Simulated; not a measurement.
# Simulated STM of Pt(100)-(2x1)-Se, hollow site, part 2 of 3

Wanted: filled- and empty-state images of Pt(100)-(2x1)-Se, hollow site.

Plane-wave DFT, PBE-D3(BJ), built-in PAW (the session's first sound run).

So far, work function, upper face (eV): step 2 (relaxation) 4.31.

## (3) Band densities for the images

This step: plane-wave DFT, PBE-D3(BJ), built-in PAW; Tersoff-Hamann images.

In the Tersoff-Hamann model the current follows the density of the states between the Fermi level and the bias, at the tip's place. That density is a faint tail, so the mesh is dense, empty bands are added and converged tightly, and narrow windows give the spectrum.

Contents of input.yaml:

```yaml
crystal:
  lattice:
    - [5.5437171645, 0.0, 0.0]
    - [0.0, 2.7718585823, 0.0]
    - [0.0, 0.0, 24.6045706712]
  atoms:
    - { symbol: Pt, position: [0.25, 0.5, 0.3454642681] }
    - { symbol: Pt, position: [0.75, 0.5, 0.3454642681] }
    - { symbol: Pt, position: [0.0, 0.0, 0.4251242641] }
    - { symbol: Pt, position: [0.5, 0.0, 0.4251242641] }
    - { symbol: Pt, position: [0.25, 0.5, 0.5038530507] }
    - { symbol: Pt, position: [0.75, 0.5, 0.5077304022] }
    - { symbol: Pt, position: [-0.0083809707, 0.0, 0.5885541461] }
    - { symbol: Pt, position: [0.5083809707, 0.0, 0.5885541461] }
    - { symbol: Se, position: [0.25, 0.5, 0.6520545882] }
kpoints:
  mp_grid: { grid: [12, 22, 1] }
hamiltonian:
  xc: pbe
  dispersion: d3bj
scf:
  occupations: { method: fermi_dirac, width: 0.05 }
  convergence: { dr2_threshold: 1.0e-09 }
  n_extra_bands: 20
efield:
  axis: 3
  dipole_correction: true
  ramp_position: 0.97
  ramp_width: 0.06
output:
  band_densities:
    - { e_range: [-0.05, 0] }
    - { e_range: [-0.4, 0] }
    - { e_range: [-1.2, 0] }
    - { e_range: [0, 0.05] }
    - { e_range: [0, 0.4] }
    - { e_range: [0, 1.2] }
    - { e_range: [-2.0, -1.8] }
    - { e_range: [-1.8, -1.6] }
    - { e_range: [-1.6, -1.4] }
    - { e_range: [-1.4, -1.2] }
    - { e_range: [-1.2, -1.0] }
    - { e_range: [-1.0, -0.8] }
    - { e_range: [-0.8, -0.6] }
    - { e_range: [-0.6, -0.4] }
    - { e_range: [-0.4, -0.2] }
    - { e_range: [-0.2, 0.0] }
    - { e_range: [0.0, 0.2] }
    - { e_range: [0.2, 0.4] }
    - { e_range: [0.4, 0.6] }
    - { e_range: [0.6, 0.8] }
    - { e_range: [0.8, 1.0] }
    - { e_range: [1.0, 1.2] }
    - { e_range: [1.2, 1.4] }
    - { e_range: [1.4, 1.6] }
    - { e_range: [1.6, 1.8] }
    - { e_range: [1.8, 2.0] }
  band_residual_tolerance: 0.0001
  dos: { projected: true, e_range: [-5, 4] }
  write_potential: true
  write_density: true
  volumetric_format: npy
```

The run is started by

```
$ dft run input.yaml --threads 4 --pin off --max-ram 6144MiB --backend cpu --events-out ev --progress --plain --runs-dir out
```

Numbers of over 12 decimals in the logs are rounded to 6 here.

Log:

```text
[...]
Crystal: 9 atoms, lattice volume = 378.084 Å³
Basis set: ecut = 420 eV, 7449 PW (Γ)
Bands: 100, of which v1, the nominal top of the filled ones, is band 80 counted from 1 (79 counted from 0)
Symmetry: 4 space group operations
[...]
k-points: 84 of 264
[...]
SCF iter   1: F=—  HF=-105656.146695 eV  |F-HF|=—  |Δ(HF+E_count)|=         —  Δρ=1.13e-2  dr2=6.89e0  ethr=1.77e-3  p=0.078 e·Å  D=3.71e-2 V/Å  ΔV_dip=-0.91 eV  dr2_dipole=2.37e0  V_vac-E_F(+/−)=4.21/5.12 eV  ⟨swp⟩=8.1  Hψ=36435  notcnv=0  defer=473
[...]
SCF iter  15: F=-105656.032687 eV  HF=-105656.032687 eV  |F-HF|=5.82e-11  |Δ(HF+E_count)|=  8.00e-10  Δρ=2.27e-7  dr2=4.19e-10  ethr=1.00e-12  p=0.118 e·Å  D=5.67e-2 V/Å  ΔV_dip=-1.39 eV  dr2_dipole=3.43e-13  V_vac-E_F(+/−)=4.29/5.68 eV  ⟨swp⟩=18.9  Hψ=32969  notcnv=0
SCF 1 converged in 15 iterations: F = -105656.032687 eV  dr2 = 4.19e-10
[...]
SCF converged after 15 iterations
Free energy (F): -105656.032687 eV
[...]
Internal energy: -105655.917064 eV  (E = F + TS)
E sigma→0 (E₀):  -105655.974875 eV
Entropy (-TS):   -0.115623 eV (-12.847 meV/atom)
Fermi energy:    4.946647 eV
Dipole field:    D = 0.056694 V/Å  (p = 0.118457 e·Å, saw-weighted, corrected)
Work function:   Φ+ = 4.2864 eV   Φ− = 5.6813 eV
[...]
--- Band table (eV; the first three rows and the last of 84) ---
  k-point 0: bands = [... 76 lower, 4.4670, 4.4809, 4.6987, 4.8409, 5.0412, 5.0448, 5.0989, 5.4414, ... 16 higher]
  k-point 1: bands = [... 76 lower, 4.5256, 4.5288, 4.7254, 4.8514, 4.8663, 4.9994, 5.1767, 5.6157, ... 16 higher]
  k-point 2: bands = [... 76 lower, 4.4143, 4.4270, 4.5808, 4.8992, 4.9220, 5.0377, 5.2762, 5.9337, ... 16 higher]
  k-point 83: bands = [... 76 lower, 4.9049, 5.0233, 5.0646, 5.3854, 5.8841, 7.4250, 7.5018, 7.8775, ... 16 higher]
--- Band densities, each state counted as filled ---
  window                                       electrons  max residual (eV)  cut levels
  e_range: [-0.05, 0]                           0.492424             4.9e-6           0
  e_range: [-0.4, 0]                            5.530303             4.9e-6           0
  e_range: [-1.2, 0]                           15.196970             4.9e-6           0
  e_range: [0, 0.05]                            0.878788             7.7e-6           0
  e_range: [0, 0.4]                             4.363636             1.9e-5           0
  e_range: [0, 1.2]                             7.386364             4.4e-5           0
  e_range: [-2, -1.8]                           2.795455             2.8e-6           0
  e_range: [-1.8, -1.6]                         2.181818             2.9e-6           0
  e_range: [-1.6, -1.4]                         2.696970             2.8e-6           0
  e_range: [-1.4, -1.2]                         2.401515             2.8e-6           0
  e_range: [-1.2, -1]                           2.765152             2.8e-6           0
  e_range: [-1, -0.8]                           2.575758             2.9e-6           0
  e_range: [-0.8, -0.6]                         2.136364             2.8e-6           0
  e_range: [-0.6, -0.4]                         2.189394             2.8e-6           0
  e_range: [-0.4, -0.2]                         2.886364             2.8e-6           0
  e_range: [-0.2, 0]                            2.643939             4.9e-6           0
  e_range: [0, 0.2]                             2.818182             1.8e-5           0
  e_range: [0.2, 0.4]                           1.545455             1.9e-5           0
  e_range: [0.4, 0.6]                           1.045455             3.8e-5           0
  e_range: [0.6, 0.8]                           0.871212             4.4e-5           0
  e_range: [0.8, 1]                             0.590909             4.0e-5           0
  e_range: [1, 1.2]                             0.515152             3.9e-5           0
  e_range: [1.2, 1.4]                           0.712121             2.5e-5           0
  e_range: [1.4, 1.6]                           0.401515             2.9e-5           0
  e_range: [1.6, 1.8]                           0.530303             4.4e-5           0
  e_range: [1.8, 2]                             0.643939             3.9e-5           0
```

Run time: 2.1 min. Hardware: 4 threads of Arm Neoverse V2, shared host; peak memory 3.3 GiB.

This step gave:

* energy at zero smearing: -105655.9749 eV
* work function, upper face: 4.286 eV
* work function, lower face: 5.681 eV
* dipole along the normal: 0.1185 e·Å
* decay constant at -0.05 V: 1.197 Å⁻¹
* decay constant at -0.4 V: 1.213 Å⁻¹
* decay constant at -1.2 V: 1.243 Å⁻¹
* decay constant at +0.05 V: 1.245 Å⁻¹
* decay constant at +0.4 V: 1.180 Å⁻¹
* decay constant at +1.2 V: 1.120 Å⁻¹
* step between the vacuum levels: -1.395 eV

Tip height over the top atom over a1 and a2. Constant current at the density 3.278e-07 e/Å^3, sample bias +0.05 V.

Ten even steps from '0' (3.58 Å) to '9' (4.19 Å):
```
67899999876531000135
67899999876531000135
67899999876531000135
67899999876531000135
67899999876531000135
67899999876531000135
67899999876531000135
67899999876531000135
67899999876531000135
67899999876531000135
67899999876531000135
67899999876531000135
67899999876531000135
67899999876531000135
67899999876531000135
67899999876531000135
67899999876531000135
67899999876531000135
67899999876531000135
67899999876531000135
```
Columns: a1 from 0 to 0.95; rows upwards: a2 from 0 to 0.95.

Tip height over the top atom over a1 and a2. Constant current at the density 1.764e-05 e/Å^3, sample bias +1.2 V.

Values in Å, 12 rows by 16 columns, each cell a mean:
```
3.99 4.08 4.15 4.20 4.21 4.19 4.14 4.07 3.95 3.82 3.67 3.54 3.48 3.56 3.69 3.84
3.99 4.09 4.16 4.20 4.21 4.19 4.15 4.07 3.95 3.82 3.67 3.54 3.49 3.56 3.70 3.85
4.00 4.09 4.16 4.20 4.22 4.20 4.15 4.08 3.96 3.83 3.68 3.55 3.50 3.57 3.71 3.85
4.00 4.10 4.17 4.21 4.22 4.20 4.16 4.09 3.97 3.84 3.69 3.56 3.51 3.58 3.72 3.86
4.01 4.10 4.17 4.21 4.23 4.21 4.16 4.09 3.97 3.84 3.70 3.57 3.51 3.59 3.72 3.86
4.01 4.11 4.17 4.21 4.23 4.21 4.16 4.09 3.97 3.84 3.70 3.57 3.52 3.59 3.72 3.87
4.01 4.11 4.17 4.21 4.23 4.21 4.16 4.09 3.97 3.84 3.70 3.57 3.51 3.59 3.72 3.87
4.01 4.10 4.17 4.21 4.22 4.21 4.16 4.09 3.97 3.84 3.69 3.56 3.51 3.58 3.72 3.86
4.00 4.10 4.17 4.21 4.22 4.20 4.16 4.08 3.96 3.83 3.69 3.56 3.50 3.58 3.71 3.86
3.99 4.09 4.16 4.20 4.21 4.20 4.15 4.08 3.96 3.82 3.68 3.55 3.49 3.57 3.70 3.85
3.99 4.09 4.16 4.20 4.21 4.19 4.15 4.07 3.95 3.82 3.67 3.54 3.49 3.56 3.70 3.84
3.99 4.08 4.15 4.20 4.21 4.19 4.14 4.07 3.95 3.81 3.67 3.54 3.48 3.56 3.69 3.84
```
Columns: a1 from 0 to 0.95; rows upwards: a2 from 0 to 0.95.

Tip height over the top atom over a1 and a2. Constant current at the density 2.022e-07 e/Å^3, sample bias -0.05 V.

Ten even steps from '_' (3.60 Å) to '@' (4.22 Å):
```
**##%%@@@@@@@@@@%%##**==--..______..--==
**##%%@@@@@@@@@@%%##**==--..______..--==
**##%%@@@@@@@@@@%%##**==--..______..--==
**##%%@@@@@@@@@@%%##**==--..______..--==
**##%%@@@@@@@@@@%%##**==--..______..--==
++##%%%%@@@@@@%%%%##++==--..______..--==
++##%%%%@@@@@@%%%%##++==::..______..::==
++##%%%%@@@@@@%%%%##++==::..______..::==
++####%%@@@@@@%%####++==::..______..::==
++**##%%@@@@@@%%##**++==::..______..::==
++####%%@@@@@@%%####++==::..______..::==
++##%%%%@@@@@@%%%%##++==::..______..::==
++##%%%%@@@@@@%%%%##++==::..______..::==
++##%%%%@@@@@@%%%%##++==--..______..--==
**##%%@@@@@@@@@@%%##**==--..______..--==
**##%%@@@@@@@@@@%%##**==--..______..--==
**##%%@@@@@@@@@@%%##**==--..______..--==
**##%%@@@@@@@@@@%%##**==--..______..--==
**##%%@@@@@@@@@@%%##**==--..______..--==
**##%%@@@@@@@@@@%%##**==--..______..--==
```
Columns: a1 from 0 to 0.95; rows upwards: a2 from 0 to 0.95.

Tip height over the top atom over a1 and a2. Constant current at the density 4.994e-06 e/Å^3, sample bias -1.2 V.

Ten even steps from '0' (3.42 Å) to '9' (4.24 Å):
```
67899999876532000235
67899999876532000235
67899999876532000235
67899999876532000235
67899999876532000235
67899999876532000235
67899999876532000235
67899999876531000135
67899999876531000135
67899999876531000135
67899999876531000135
67899999876531000135
67899999876532000235
67899999876532000235
67899999876532000235
67899999876532000235
67899999876532000235
67899999876532000235
67899999876532000235
67899999876532000235
```
Columns: a1 from 0 to 0.95; rows upwards: a2 from 0 to 0.95.

Density over a1 and a2. Constant height 4 Å over the top atom, sample bias -1.2 V.

Values in units of 1e-6 e/Å³, 12 rows by 16 columns, each cell a mean:
```
5.0 6.5 7.9 8.9 9.3 8.8 7.7 6.2 4.5 3.3 2.4 1.8 1.6 1.9 2.5 3.5
5.0 6.4 7.8 8.9 9.2 8.7 7.6 6.2 4.5 3.3 2.4 1.8 1.6 1.9 2.5 3.4
4.9 6.4 7.7 8.7 9.1 8.6 7.5 6.1 4.4 3.2 2.3 1.8 1.6 1.9 2.5 3.4
4.8 6.3 7.6 8.6 8.9 8.5 7.4 6.0 4.4 3.2 2.3 1.8 1.6 1.8 2.4 3.4
4.8 6.2 7.5 8.5 8.8 8.4 7.3 6.0 4.3 3.1 2.3 1.7 1.6 1.8 2.4 3.3
4.8 6.2 7.5 8.5 8.8 8.3 7.3 5.9 4.3 3.1 2.3 1.7 1.6 1.8 2.4 3.3
4.8 6.2 7.5 8.5 8.8 8.3 7.3 6.0 4.3 3.1 2.3 1.7 1.6 1.8 2.4 3.3
4.8 6.3 7.6 8.6 8.9 8.4 7.4 6.0 4.4 3.2 2.3 1.7 1.6 1.8 2.4 3.3
4.9 6.3 7.7 8.7 9.0 8.5 7.5 6.1 4.4 3.2 2.3 1.8 1.6 1.8 2.4 3.4
4.9 6.4 7.8 8.8 9.2 8.7 7.6 6.2 4.5 3.2 2.3 1.8 1.6 1.9 2.5 3.4
5.0 6.5 7.9 8.9 9.3 8.8 7.7 6.2 4.5 3.3 2.4 1.8 1.6 1.9 2.5 3.5
5.0 6.5 7.9 8.9 9.3 8.8 7.7 6.3 4.5 3.3 2.4 1.8 1.6 1.9 2.5 3.5
```
Columns: a1 from 0 to 0.95; rows upwards: a2 from 0 to 0.95.

Local density of states 4 A over the top atom against energy, zero at the Fermi level; values in e/(Å³ eV):

| energy (eV) | mean over the cell | over Se (atom 9) | over Pt (atom 7) |
| --- | --- | --- | --- |
| -1.90 | 1.2e-6 | 2.4e-6 | 1.1e-6 |
| -1.70 | 1.9e-6 | 4.5e-6 | 1.6e-6 |
| -1.50 | 3.4e-6 | 8.0e-6 | 2.8e-6 |
| -1.30 | 1.8e-6 | 3.5e-6 | 1.6e-6 |
| -1.10 | 2.6e-6 | 5.1e-6 | 2.4e-6 |
| -0.90 | 3.0e-6 | 5.8e-6 | 2.7e-6 |
| -0.70 | 1.7e-6 | 2.9e-6 | 1.6e-6 |
| -0.50 | 3.7e-6 | 6.5e-6 | 3.5e-6 |
| -0.30 | 5.6e-6 | 9.7e-6 | 5.4e-6 |
| -0.10 | 8.4e-6 | 1.4e-5 | 8.1e-6 |
| -0.03 | 4.0e-6 | 6.2e-6 | 4.0e-6 |
| 0.03 | 6.6e-6 | 1.1e-5 | 6.3e-6 |
| 0.10 | 7.8e-6 | 1.2e-5 | 7.5e-6 |
| 0.30 | 1.3e-5 | 2.2e-5 | 1.2e-5 |
| 0.50 | 1.2e-5 | 2.1e-5 | 1.1e-5 |
| 0.70 | 2.0e-5 | 3.6e-5 | 1.8e-5 |
| 0.90 | 1.7e-5 | 3.3e-5 | 1.6e-5 |
| 1.10 | 1.8e-5 | 2.8e-5 | 1.7e-5 |
| 1.30 | 3.8e-5 | 6.5e-5 | 3.6e-5 |
| 1.50 | 9.6e-6 | 1.6e-5 | 8.9e-6 |
| 1.70 | 3.2e-5 | 5.4e-5 | 2.9e-5 |
| 1.90 | 5.5e-5 | 9.2e-5 | 5.3e-5 |

States from -0.4 to 0 eV. The planar mean of the window's density by height over the top atom:

```
height over the top atom (Å)  planar mean of the window's density (e/Å³)
                        1.50                                     0.00109
                        1.75                                      6.1e-4
                        2.00                                      3.4e-4
                        2.25                                      1.9e-4
                        2.50                                      1.0e-4
                        2.75                                      5.7e-5
                        3.00                                      3.2e-5
                        3.25                                      1.7e-5
                        3.50                                      9.4e-6
                        3.75                                      5.1e-6
                        4.00                                      2.8e-6
                        4.25                                      1.5e-6
                        4.50                                      8.3e-7
                        4.75                                      4.5e-7
                        5.00                                      2.5e-7
                        5.25                                      1.4e-7
                        5.50                                      7.4e-8
                        5.75                                      4.1e-8
                        6.00                                      2.2e-8
                        6.25                                      1.2e-8
                        6.50                                      6.8e-9
                        6.75                                      3.8e-9
                        7.00                                      2.1e-9
```

Projected DOS per atom over height of the atomic layer and energy from the Fermi level. Layers: Pt2 Pt2 Pt2 Pt2 Se from below.

Ten even steps from '0' (0.11 states/eV) to '9' (2.36 states/eV), each cell a mean:
```
00000
00000
00001
00001
00001
00001
00001
10011
11222
77532
77631
75440
95550
83661
84570
94470
63351
78881
66761
45661
55662
34552
```
Columns: height of the atomic layer (Å) from 8.5 to 16.0 (not evenly spaced); rows upwards: energy from the Fermi level (eV) from -4.97 to 3.92.

Band density in the ca plane at fractional y = 0.500, with atoms of Pt and Se within 0.2 Å of it.

Ten even steps from '0' (-0.18 × 1e-2 Å⁻³) to '9' (2.94 × 1e-2 Å⁻³), each cell a mean:
```
00111100000000110000000000000000000000000000
01333310000001321000000000000000000000000000
12677610000012432100000000000000000000000000
12478410000013443100000000000000000000000000
12677610000012432100000000000000000000000000
01333310000001321000000000000000000000000000
00111100000000100000000000000000000000000000
00000000000000000000000000000000000000000000
01211200000011111000000000000000000000000000
12766710000026564100000100000000000000000000
02699610000037774100000000000000000000000000
02699610000037774100000000000000000000000000
12766610000026453100000100000000000000000000
01211200000011111000000000000000000000000000
00000000000000000000000000000000000000000000
```
Columns run along c (16.0 Å, from fractional 0.30 to 0.95 of the cell), rows up along a (5.5 Å). Atoms in or near the plane, at fractional coordinates: Pt at (0.35, 0.25), Pt at (0.35, 0.75), Pt at (0.50, 0.25), Pt at (0.51, 0.75), Se at (0.65, 0.25).

Band density in the ca plane at fractional y = 0.500, with atoms of Pt and Se within 0.2 Å of it.

Ten even steps from '0' (-0.02 Å⁻³) to '9' (0.29 Å⁻³), each cell a mean:
```
01111100000001111000000000000000000000000000
11333210000013442100000000000000000000000000
13667620000025664100000000000000000000000000
14789831000025764200000000000000000000000000
13667620000025664100000000000000000000000000
11333210000012442100000000000000000000000000
01111100000001111000000000000000000000000000
01100000000000100000000000000000000000000000
11222110000012221100000111000000000000000000
12555510000126764100001111100000000000000000
14799831000149996210001100100000000000000000
14799831000149996210001100100000000000000000
12555510000126664100001111100000000000000000
11222110000012221100000111000000000000000000
01100000000000100000000000000000000000000000
```
Columns run along c (16.0 Å, from fractional 0.30 to 0.95 of the cell), rows up along a (5.5 Å). Atoms in or near the plane, at fractional coordinates: Pt at (0.35, 0.25), Pt at (0.35, 0.75), Pt at (0.50, 0.25), Pt at (0.51, 0.75), Se at (0.65, 0.25).

Band density in the ca plane at fractional y = 0.500, with atoms of Pt and Se within 0.2 Å of it.

Ten even steps from '0' (-0.49 × 1e-1 Å⁻³) to '9' (8.87 × 1e-1 Å⁻³), each cell a mean:
```
01111000000000110000000000000000000000000000
11233210000002331000000000000000000000000000
13566620000013543100000000000000000000000000
14889931000014553100000000000000000000000000
13556620000013443100000000000000000000000000
11233210000002331000000000000000000000000000
01111000000000110000000000000000000000000000
00100000000000000000000000000000000000000000
01222100000001221000000000000000000000000000
12555510000024553100000000000000000000000000
14889931000136764100000000000000000000000000
14889930000136764100000000000000000000000000
12555410000024553100000000000000000000000000
01122100000001211000000000000000000000000000
00100000000000000000000000000000000000000000
```
Columns run along c (16.0 Å, from fractional 0.30 to 0.95 of the cell), rows up along a (5.5 Å). Atoms in or near the plane, at fractional coordinates: Pt at (0.35, 0.25), Pt at (0.35, 0.75), Pt at (0.50, 0.25), Pt at (0.51, 0.75), Se at (0.65, 0.25).

By hand: a state at energy E under a flat barrier decays with κ = 0.512 √(barrier in eV) Å⁻¹. For the window at +0.05 V the mean barrier is 4.29 − (+0.03) = 4.26 eV, so κ = 1.06 Å⁻¹ for states at the zone centre; the fit gives 1.24 Å⁻¹. It is larger, as for states with momentum along the surface, which decay faster.

Over the biases and setpoints the corrugation runs from 0.61 to 0.82 Å.

(Continued in part 3 of 3.)

[Logs are printed without paths, hosts, clocks, repeated set-up lines and the standing remarks that a program may print on its own settings, such as how far it seeks lower states.]

[Hosts, paths, dates, database ids (printed as entryN), source tags and the programs' standing remarks are cut or masked in the printed files.]
